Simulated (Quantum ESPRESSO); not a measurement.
# Carriers in CdTe

How do electrons and holes move in CdTe? Find the band edges, their curvature and the transport coefficients against doping.

Program: Quantum ESPRESSO 7.5. Level of theory: DFT PBEsol, scalar-relativistic, plane waves, GBRV ultrasoft pseudopotentials. Results are calculated unless marked as measured.

### 1. Starting point

The structure is cubic, space group F-43m (No. 216). The conventional cell has a = 6.482 Å, b = 6.482 Å, c = 6.482 Å, α = 90.00°, β = 90.00°, γ = 90.00°. Nearest to Cd lie 4 Te at 2.81 Å. Te has 4 Cd at 2.81 Å nearest. Farther neighbours and most contacts between anions are not listed.

As a file:

```cif
data_structure
_symmetry_space_group_name_H-M 'P 1'
_symmetry_Int_Tables_number 1
_cell_length_a 4.5835
_cell_length_b 4.5835
_cell_length_c 4.5835
_cell_angle_alpha 60.000
_cell_angle_beta 60.000
_cell_angle_gamma 60.000
_cell_volume 68.09
loop_
_atom_site_label
_atom_site_type_symbol
_atom_site_fract_x
_atom_site_fract_y
_atom_site_fract_z
_atom_site_occupancy
Cd1 Cd 0.00000 0.00000 0.00000 1
Te2 Te 0.25000 0.25000 0.25000 1
```

### 2. A first look on a coarse mesh

A coarse mesh with broad smearing shows cheaply whether there is a gap and how far the cell is from rest. The later settings follow from it.

Contents of probe.in:

```
&control
   calculation = 'scf'
   prefix = 'x'
   outdir = './tmp'
   pseudo_dir = './pseudo'
   tprnfor = .true.
   tstress = .true.
   verbosity = 'high'
/
&system
   ibrav = 0
   nat = 2
   ntyp = 2
   ecutwfc = 40.0
   ecutrho = 240.0
   occupations = 'smearing'
   smearing = 'gaussian'
   degauss = 0.01
/
&electrons
   conv_thr = 1.0d-07
   mixing_beta = 0.7
   electron_maxstep = 100
/
ATOMIC_SPECIES
 Cd    112.4140  Cd.upf
 Te    127.6000  Te.upf
CELL_PARAMETERS angstrom
     0.000000000    3.241000000    3.241000000
     3.241000000    0.000000000    3.241000000
     3.241000000    3.241000000    0.000000000
ATOMIC_POSITIONS crystal
 Cd     0.000000000   0.000000000   0.000000000
 Te     0.250000000   0.250000000   0.250000000
K_POINTS automatic
 6 6 6 0 0 0
```

Started as:

```
OMP_NUM_THREADS=1 mpirun -n 4 pw.x -nk 4 -in probe.in > probe.out
```

The program printed:

```text
Program PWSCF v.7.5

     This program is part of the open-source Quantum ESPRESSO suite
     for quantum simulation of materials; please cite
         "P. Giannozzi et al., J. Phys.:Condens. Matter 21 395502 (2009);
         "P. Giannozzi et al., J. Phys.:Condens. Matter 29 465901 (2017);
         "P. Giannozzi et al., J. Chem. Phys. 152 154105 (2020);
     in publications or presentations arising from this work. More details at

     Message from routine setup:
     using ibrav=0 with symmetry is DISCOURAGED, use correct ibrav instead

     G-vector sticks info
     --------------------
     sticks:   dense  smooth     PW     G-vecs:    dense   smooth      PW
     Sum        1237     835    253                28811    15665    2685

     Using Slab Decomposition

     bravais-lattice index     =            0
     lattice parameter (alat)  =       8.6615  a.u.
     unit-cell volume          =     459.4769 (a.u.)^3
     number of atoms/cell      =            2
     number of atomic types    =            2
     number of electrons       =        18.00
     number of Kohn-Sham states=           13
     kinetic-energy cutoff     =      40.0000  Ry
     charge density cutoff     =     240.0000  Ry
     scf convergence threshold =      1.0E-07
     mixing beta               =       0.7000
     number of iterations used =            8  plain     mixing
     Exchange-correlation= SLA  PW   PSX  PSC
                           (   1   4  10   8   0   0   0)

     celldm(1)=   8.661496  celldm(2)=   0.000000  celldm(3)=   0.000000
     celldm(4)=   0.000000  celldm(5)=   0.000000  celldm(6)=   0.000000

     crystal axes: (cart. coord. in units of alat)
               a(1) = (   0.000000   0.707107   0.707107 )
               a(2) = (   0.707107   0.000000   0.707107 )
               a(3) = (   0.707107   0.707107   0.000000 )

     reciprocal axes: (cart. coord. in units 2 pi/alat)
               b(1) = ( -0.707107  0.707107  0.707107 )
               b(2) = (  0.707107 -0.707107  0.707107 )
               b(3) = (  0.707107  0.707107 -0.707107 )

     PseudoPot. # 1 for Cd read from file:
     ./pseudo/Cd.upf
     Pseudo is Ultrasoft + core correction, Zval = 12.0
     Using radial grid of  889 points,  6 beta functions with:
                l(1) =   0
                l(2) =   0
                l(3) =   1
                l(4) =   1
                l(5) =   2
                l(6) =   2
     Q(r) pseudized with  6 coefficients,  rinner =    1.000   1.000   1.000
                                                       1.000   1.000

     PseudoPot. # 2 for Te read from file:
     ./pseudo/Te.upf
     Pseudo is Ultrasoft + core correction, Zval =  6.0
     Using radial grid of  891 points,  5 beta functions with:
                l(1) =   0
                l(2) =   0
                l(3) =   1
                l(4) =   1
                l(5) =   2
     Q(r) pseudized with  6 coefficients,  rinner =    1.800   1.800   1.800
                                                       1.800   1.800

     atomic species   valence    mass     pseudopotential
     Cd               12.00   112.41400     Cd( 1.00)
     Te                6.00   127.60000     Te( 1.00)

     24 Sym. Ops. (no inversion) found

                                    s                        frac. trans.

      isym =  1     identity

 cryst.   s( 1) = (     1          0          0      )
                  (     0          1          0      )
                  (     0          0          1      )

 cart.    s( 1) = (  1.0000000 -0.0000000  0.0000000 )
                  ( -0.0000000  1.0000000  0.0000000 )
                  ( -0.0000000  0.0000000  1.0000000 )

      isym =  2     180 deg rotation - cart. axis [0,0,1]

 cryst.   s( 2) = (     0          1         -1      )
                  (     1          0         -1      )
                  (     0          0         -1      )

 cart.    s( 2) = ( -1.0000000  0.0000000  0.0000000 )
                  (  0.0000000 -1.0000000  0.0000000 )
                  (  0.0000000 -0.0000000  1.0000000 )

      isym =  3     180 deg rotation - cart. axis [0,1,0]

 cryst.   s( 3) = (     0         -1          1      )
                  (     0         -1          0      )
                  (     1         -1          0      )

 cart.    s( 3) = ( -1.0000000 -0.0000000 -0.0000000 )
                  (  0.0000000  1.0000000 -0.0000000 )
                  (  0.0000000  0.0000000 -1.0000000 )

      isym =  4     180 deg rotation - cart. axis [1,0,0]

 cryst.   s( 4) = (    -1          0          0      )
                  (    -1          0          1      )
                  (    -1          1          0      )

 cart.    s( 4) = (  1.0000000  0.0000000 -0.0000000 )
                  ( -0.0000000 -1.0000000 -0.0000000 )
                  ( -0.0000000 -0.0000000 -1.0000000 )

      isym =  5     120 deg rotation - cart. axis [-1,-1,-1]

 cryst.   s( 5) = (     0          0          1      )
[...]
cart.    s( 5) = (  0.0000000  1.0000000 -0.0000000 )
[...]
isym =  6     120 deg rotation - cart. axis [-1,1,1]

 cryst.   s( 6) = (     1         -1          0      )
[...]
cart.    s( 6) = ( -0.0000000 -1.0000000 -0.0000000 )
[...]
isym =  7     120 deg rotation - cart. axis [1,1,-1]

 cryst.   s( 7) = (    -1          1          0      )
[...]
cart.    s( 7) = ( -0.0000000  1.0000000  0.0000000 )
[...]
isym =  8     120 deg rotation - cart. axis [1,-1,1]

 cryst.   s( 8) = (     0          0         -1      )
[...]
cart.    s( 8) = (  0.0000000 -1.0000000  0.0000000 )
[...]
isym =  9     120 deg rotation - cart. axis [1,1,1]

 cryst.   s( 9) = (     0          1          0      )
[...]
cart.    s( 9) = ( -0.0000000  0.0000000  1.0000000 )
[...]
isym = 10     120 deg rotation - cart. axis [-1,1,-1]

 cryst.   s(10) = (    -1          0          1      )
[...]
cart.    s(10) = (  0.0000000 -0.0000000  1.0000000 )
[...]
isym = 11     120 deg rotation - cart. axis [1,-1,-1]

 cryst.   s(11) = (     1          0         -1      )
[...]
cart.    s(11) = (  0.0000000  0.0000000 -1.0000000 )
[...]
isym = 12     120 deg rotation - cart. axis [-1,-1,1]

 cryst.   s(12) = (     0         -1          0      )
[...]
cart.    s(12) = ( -0.0000000 -0.0000000 -1.0000000 )
[...]
-6.0756  -3.1686  -3.1686  -3.1274  -2.9514  -2.9329   3.2386   4.4013
     4.4013   7.4444   8.6057  10.4920  10.4920

     occupation numbers
     1.0000   1.0000   1.0000   1.0000   1.0000   1.0000   1.0000   1.0000
     1.0000   0.0000   0.0000   0.0000   0.0000

          k = 0.3536 0.1179-0.1179 (  1971 PWs)   bands (ev):

    -5.9040  -3.1430  -3.1313  -2.9953  -2.9251  -2.8735   1.8482   3.8682
     3.9867   7.8035   8.9630  10.6446  11.0719

     occupation numbers
     1.0000   1.0000   1.0000   1.0000   1.0000   1.0000   1.0000   1.0000
     1.0000   0.0000   0.0000   0.0000   0.0000

          k =-0.2357-0.4714 0.4714 (  1962 PWs)   bands (ev):

    -5.7686  -3.1281  -3.1155  -2.9570  -2.9260  -2.5730   0.7484   3.3343
     3.9039   7.7039   9.6214  10.8849  11.5235

     occupation numbers
     1.0000   1.0000   1.0000   1.0000   1.0000   1.0000   1.0000   1.0000
     1.0000   0.0000   0.0000   0.0000   0.0000

          k =-0.1179-0.3536 0.3536 (  1960 PWs)   bands (ev):

    -5.8020  -3.1297  -3.1292  -2.9434  -2.9422  -2.6573   1.0164   3.1974
     4.2059   7.7629   9.8646  10.5843  11.2766

     occupation numbers
     1.0000   1.0000   1.0000   1.0000   1.0000   1.0000   1.0000   1.0000
     1.0000   0.0000   0.0000   0.0000   0.0000

          k = 0.0000-0.2357 0.2357 (  1957 PWs)   bands (ev):

[...]
occupation numbers
[...]
k = 0.4714 0.0000-0.0000 (  1980 PWs)   bands (ev):

[...]
occupation numbers
[...]
k =-0.1179-0.5893 0.5893 (  1965 PWs)   bands (ev):

[...]
occupation numbers
[...]
k =-0.0000-0.4714 0.4714 (  1963 PWs)   bands (ev):

[...]
occupation numbers
[...]
k =-0.7071 0.0000 0.0000 (  1964 PWs)   bands (ev):

    -5.6726  -3.0505  -3.0383  -3.0383  -2.9040  -2.4643   0.6600   3.1259
     3.1259   7.4872   7.5822  13.7260  14.1736

     occupation numbers
     1.0000   1.0000   1.0000   1.0000   1.0000   1.0000   1.0000   1.0000
     1.0000   0.0000   0.0000   0.0000   0.0000

          k =-0.2357-0.4714 0.7071 (  1961 PWs)   bands (ev):

    -5.7702  -3.1092  -3.1008  -2.9843  -2.9251  -2.6348   1.1847   2.9074
     3.6761   8.5173   9.0607  10.2146  12.3942

     occupation numbers
     1.0000   1.0000   1.0000   1.0000   1.0000   1.0000   1.0000   1.0000
     1.0000   0.0000   0.0000   0.0000   0.0000

          k =-0.1179-0.3536 0.5893 (  1962 PWs)   bands (ev):

    -5.7054  -3.1015  -3.0854  -2.9662  -2.9347  -2.4444   0.7876   2.5899
     3.3886   8.6503   9.5354  10.6867  12.2588

     occupation numbers
     1.0000   1.0000   1.0000   1.0000   1.0000   1.0000   1.0000   1.0000
     1.0000   0.0000   0.0000   0.0000   0.0000

          k =-0.7071 0.2357 0.0000 (  1948 PWs)   bands (ev):

    -5.6738  -3.0716  -3.0712  -2.9904  -2.9236  -2.3977   0.7444   2.7734
     2.8524   8.6464   8.6948  11.6571  11.9002

     occupation numbers
     1.0000   1.0000   1.0000   1.0000   1.0000   1.0000   1.0000   1.0000
     1.0000   0.0000   0.0000   0.0000   0.0000

     the Fermi energy is     5.3597 ev

!    total energy              =    -140.97452539 Ry
     estimated scf accuracy    <       0.00000010 Ry
     smearing contrib. (-TS)   =      -0.00000031 Ry
     internal energy E=F+TS    =    -140.97452508 Ry

     The total energy is F=E-TS. E is the sum of the following terms:
     one-electron contribution =     -46.48481571 Ry
     hartree contribution      =      35.71222066 Ry
     xc contribution           =     -53.40070307 Ry
     ewald contribution        =     -76.80122696 Ry

     convergence has been achieved in   8 iterations

     negative rho (up, down):  2.241E-02 0.000E+00

     Forces acting on atoms (cartesian axes, Ry/au):

     atom    1 type  1   force =    -0.00000000    0.00000000    0.00000000
     atom    2 type  2   force =     0.00000000   -0.00000000   -0.00000000
     The non-local contrib.  to forces
     atom    1 type  1   force =     0.00000000   -0.00000000    0.00000000
     atom    2 type  2   force =    -0.00000000   -0.00000000    0.00000000
     The ionic contribution  to forces
     atom    1 type  1   force =    -0.00000000   -0.00000000   -0.00000000
     atom    2 type  2   force =    -0.00000000    0.00000000   -0.00000000
     The local contribution  to forces
     atom    1 type  1   force =    -0.00000000   -0.00000000   -0.00000000
     atom    2 type  2   force =     0.00000000    0.00000000   -0.00000000
     The core correction contribution to forces
     atom    1 type  1   force =     0.00000000   -0.00000000    0.00000000
     atom    2 type  2   force =    -0.00000000   -0.00000000    0.00000000
     The Hubbard contrib.    to forces
     atom    1 type  1   force =     0.00000000    0.00000000    0.00000000
     atom    2 type  2   force =     0.00000000    0.00000000    0.00000000
     The SCF correction term to forces
     atom    1 type  1   force =     0.00000000    0.00000000   -0.00000000
     atom    2 type  2   force =     0.00000000   -0.00000000   -0.00000000

     Total force =     0.000000     Total SCF correction =     0.000000

     Computing stress (Cartesian axis) and pressure

     negative rho (up, down):  2.241E-02 0.000E+00
          total   stress  (Ry/bohr**3)                   (kbar)     P=        1.31
   0.00000892   0.00000000   0.00000000            1.31        0.00        0.00
   0.00000000   0.00000892   0.00000000            0.00        1.31        0.00
   0.00000000   0.00000000   0.00000892            0.00        0.00        1.31

     kinetic stress (kbar)   6944.08     -0.00     -0.00
                               -0.00   6944.08      0.00
                               -0.00      0.00   6944.08

     local   stress (kbar)   3939.93     -0.00      0.00
                               -0.00   3939.93      0.00
                                0.00      0.00   3939.93

     nonloc. stress (kbar)  -3597.33     -0.00      0.00
                               -0.00  -3597.33      0.00
                                0.00      0.00  -3597.33

     hartree stress (kbar)   3811.18     -0.00     -0.00
                               -0.00   3811.18      0.00
                               -0.00      0.00   3811.18

     exc-cor stress (kbar)   8469.35      0.00     -0.00
                                0.00   8469.35     -0.00
                               -0.00     -0.00   8469.35

     corecor stress (kbar) -11369.72      0.00      0.00
                                0.00 -11369.72      0.00
                                0.00      0.00 -11369.72

     ewald   stress (kbar)  -8196.17      0.00      0.00
                                0.00  -8196.17      0.00
                                0.00      0.00  -8196.17

     hubbard stress (kbar)      0.00      0.00      0.00
                                0.00      0.00      0.00
                                0.00      0.00      0.00

     DFT-D   stress (kbar)      0.00      0.00      0.00
[...]
XDM     stress (kbar)      0.00      0.00      0.00
[...]
dft-nl  stress (kbar)      0.00      0.00      0.00
                                0.00      0.00      0.00
                                0.00      0.00      0.00

     TS-vdW  stress (kbar)      0.00      0.00      0.00
                                0.00      0.00      0.00
                                0.00      0.00      0.00

     MDB     stress (kbar)      0.00      0.00      0.00
                                0.00      0.00      0.00
                                0.00      0.00      0.00

     3D-RISM stress (kbar)      0.00      0.00      0.00
                                0.00      0.00      0.00
                                0.00      0.00      0.00

     Writing all to output data dir ./tmp/x.save/ :
     XML data file, charge density, pseudopotentials, collected wavefunctions

   JOB DONE.
```

Wall time 3.5 s (4 MPI ranks of Arm Neoverse V2, shared host); peak memory 0.08 GiB.

Numbers from this step:

```
free energy                  : -1918.0561 eV
energy per atom              : -959.0281 eV
volume per atom              : 34.04 Å³
pressure                     : 0.131 GPa
gap on the ground-state mesh : 0.6478 eV
```

The cell starts near rest (0.1 GPa), and the mesh shows a gap of 0.65 eV.

(Part 1 of 5 ends here.)

[Launcher and loader lines and one remark on files are left out of these logs.]

[Logs are printed without paths, hosts, clocks, repeated set-up lines and the standing remarks that a program may print on its own settings, such as how far it seeks lower states.]

[Hosts, paths, dates, database ids (printed as entryN), source tags and the programs' standing remarks are cut or masked in the printed files.]
